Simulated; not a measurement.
## BeSe (model cell, started as wurtzite): from the cell to its phonons: modes at Γ

DFT PBEsol, scalar-relativistic, plane waves, PAW.

The cell comes from relaxations at this level that are not shown. The zone centre comes first: it holds the modes that light can see, as far as symmetry allows. The response to a homogeneous field gives the Born charges and the dielectric tensor, and its change with displacement the Raman tensors.

The structure was built from a prototype and need not be the compound's stable phase.

File input.yaml:

```yaml
crystal:
  lattice:
    - [3.616498571, 0.0, 0.0]
    - [-1.8082492855, 3.1319796352, 0.0]
    - [0.0, 0.0, 5.9620275777]
  atoms:
    - { symbol: Be, position: [0.3333333333, 0.6666666667, 0.0005601899] }
    - { symbol: Be, position: [0.6666666667, 0.3333333333, 0.5005601899] }
    - { symbol: Se, position: [0.3333333333, 0.6666666667, 0.3744398101] }
    - { symbol: Se, position: [0.6666666667, 0.3333333333, 0.8744398101] }
kpoints:
  mp_grid: { grid: [6, 6, 4] }
hamiltonian:
  xc: pbesol
scf:
  occupations: { method: fixed }
output:
  eigenvalues: true
phonons:
  method: dfpt
  dielectric: true
  rigid_motions: translations
  raman: true
```

Run with:

```
$ dft run input.yaml --threads 4 --pin off --max-ram 7168MiB --backend cpu --events-out ev --progress --plain --runs-dir out
```

Q: Predict the Born charge.

Neutrality makes the Born charges add up to zero. The most electronegative element, Se, alone carries negative charge. Symmetry leaves 2 kinds of site among the 4 atoms, and equivalent atoms share their principal values.

The log warns of the k mesh: “the force constants stand on the 6×6×4 k-mesh, whose period is 11.01 times the interband length at k = (0.0000, 0.0000, 0.0000), direct gap 3.968 eV, under 14: take them and everything formed from them as unconverged”.

A gap read on the k-mesh alone can miss the band edges.

This step gave:

| --- | --- |
| gap on the k-mesh | 3.092 eV |
| volume per atom | 16.88 Å³ |
| sum-rule residual before enforcement | 2.57e-4 eV/Å² |
| miss of the charge sum rule | 0.01113 e |
| estimated error of the dielectric tensor | 0.02625 |
| estimated error of the Born charges | 0.02136 e |
| highest optical mode at the zone centre (no LO-TO term) | 562.4 cm⁻¹ |
| lowest optical zone-centre mode | 95.13 cm⁻¹ |
| mean high-frequency dielectric constant | 6.120 |
| largest Born charge (third of the trace) | 1.492 e |
| mean static dielectric constant | 7.672 |
| top of the zone-centre spectrum with the field | 570.3 cm⁻¹ |

Without the LO-TO term. Patterns of degenerate modes are one choice out of their space. Modes at Γ, with each element's share of the kinetic energy:

```csv
mode,frequency (cm⁻¹),symmetry,Be %,Se %
1,0.0,acoustic,10,90
2,0.0,acoustic,10,90
3,0.0,acoustic,10,90
4,95.1,E2,8,92
5,95.1,E2,8,92
6,219.8,B1,0,100
7,488.0,E2,92,8
8,488.0,E2,92,8
9,504.4,A1,90,10
10,511.1,E1,90,10
11,511.1,E1,90,10
12,562.4,B1,100,0
```

Displacements in mode 4 (95.1 cm⁻¹), the largest set to 1:
```
Be1 -0.04 -0.89  0.00
Be2  0.04  0.89  0.00
Se3  0.04  1.00  0.00
Se4 -0.04 -1.00  0.00
```

Displacements in mode 12 (562.4 cm⁻¹), the largest set to 1:
```
Be1  0.00  0.00  1.00
Be2  0.00  0.00 -1.00
Se3  0.00  0.00 -0.01
Se4  0.00  0.00  0.01
```

Optical modes at the zone centre, without and with the macroscopic field of the longitudinal modes; each column is sorted by frequency, so a row need not hold one and the same mode. Modes with and without the field, by row:

```csv
rank among optical modes,no field (cm⁻¹),"q along (1, 0, 0) (cm⁻¹)","q along (0, 0, 1) (cm⁻¹)"
1,95.1,95.1,95.1
2,95.1,95.1,95.1
3,219.8,219.8,219.8
4,488,488,488
5,488,488,488
6,504.4,504.4,511.1
7,511.1,511.1,511.1
8,511.1,562.4,562.4
9,562.4,569.4,570.3
```

Born charge (rows field, columns displacement) (e), principal values of the symmetric part by kind of site:

```csv
atom,atoms with these values,low,middle,high,mean
Be1,2,1.46,1.46,1.57,1.49
Se3,2,-1.57,-1.46,-1.46,-1.49
```

In full for Se3:

```
-1.46  0.00  0.00
 0.00 -1.46  0.00
 0.00  0.00 -1.57
```

High-frequency dielectric tensor:

```
6.06 0.00 0.00
0.00 6.06 0.00
0.00 0.00 6.24
```

Static dielectric tensor (ions relaxed, fixed cell):

```
7.52 0.00 0.00
0.00 7.52 0.00
0.00 0.00 7.97
```

Transverse modes. Lines of the infrared spectrum (strongest = 100):

```csv
position (cm⁻¹),label,relative intensity
95,E2,0.0
220,B1,0.0
488,E2,0.0
504,A1,58
511,E1,100
562,B1,0.0
```

Activity x (w_L - w)^4 (n + 1)/w, 532 nm, 300 K; modes without the macroscopic field alone. Raman lines, with heights relative to the strongest:

```csv
position (cm⁻¹),label,relative intensity
95,E2,19
220,B1,0.0
488,E2,57
504,A1,100
511,E1,29
562,B1,0.0
```

Static second-order susceptibility (pm/V), twice the coefficient d of second-harmonic generation. Second order susceptibility, by row:

```csv
field along,xx,yy,zz,yz,xz,xy
x,0,0,0,0,-1.61,0
y,0,0,0,-1.61,0,0
z,-1.61,-1.61,9.57,0,0,0
```

Measured cost: 2.9 min on 4 threads of Arm Neoverse V2, shared host (DFPT phonons and Raman tensors, PBEsol, BeSe, 4 atoms, k-mesh 6×6×4, cutoff 420 eV).

[Logs are printed without paths, hosts, clocks, repeated set-up lines and the standing remarks that a program may print on its own settings, such as how far it seeks lower states.]

[Hosts, paths, dates, database ids (printed as entryN), source tags and the programs' standing remarks are cut or masked in the printed files.]
